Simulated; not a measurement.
Records of electronic-structure calculations. Some values are withheld and marked by numbers in brackets.

```
! title: Lattice dynamics of (ZnSe)1(MgS)3 [001] superlattice, started as zinc blende
! method: DFT PBEsol, scalar-relativistic, plane waves, PAW
! program: unnamed code
! settings of one run: cutoff 420 eV, 8×8×2 k-mesh, fixed occupations
! cost: 1 run, 5.7 min in all on 8 threads of Intel Xeon Platinum 8488C (Sapphire Rapids), shared host (the runs of this entry)
! notes: The structure was built from a prototype and need not be the compound’s stable phase. The program’s warnings: field response mesh resolution. With the field response the log warns that the k mesh is coarse for the force constants too, so the frequencies may not be converged. The starting cell was built on a prototype and not taken from a measurement, so the phase need not exist. These are harmonic frequencies at zero temperature: anharmonic shifts, linewidths and thermal expansion are left out.
! space group (within 0.01 Å): Pmm2
! volume per atom: 22.5 Å³
! gap on the k-mesh: 2.40 eV
! highest optical mode at the zone centre (no LO-TO term): 390 cm⁻¹
! top of the zone-centre spectrum with the field: [1]
! lowest optical zone-centre mode: 63.7 cm⁻¹
! mean high-frequency dielectric constant: 4.78
! mean static dielectric constant: 7.48
! largest Born charge (third of the trace): -1.99 e
! imaginary modes at Γ (the only wavevector solved): none
CELL_PARAMETERS angstrom
2.82818 2.82818 0.00000
-2.81083 2.81083 0.00000
0.00000 0.00000 11.32891
ATOMIC_POSITIONS crystal
Mg 0.50000 0.50000 0.25325
Mg 0.00000 0.00000 0.50423
Mg 0.50000 0.50000 0.75427
S 0.00000 0.50000 0.37808
S 0.50000 0.00000 0.62849
S 0.00000 0.50000 0.87823
Se 0.50000 0.00000 0.11342
Zn 0.00000 0.00000 0.99003
```

Q: Give the missing entries.

[1] top of the zone-centre spectrum with the field ((ZnSe)1(MgS)3 [001] superlattice, started as zinc blende): 414 cm⁻¹. With the macroscopic field of the longitudinal modes the top of the zone-centre spectrum lies at 414 cm⁻¹, against 390 cm⁻¹ without it.

[Logs are printed without paths, hosts, clocks, repeated set-up lines and the standing remarks that a program may print on its own settings, such as how far it seeks lower states.]

[Hosts, paths, dates, database ids (printed as entryN), source tags and the programs' standing remarks are cut or masked in the printed files.]
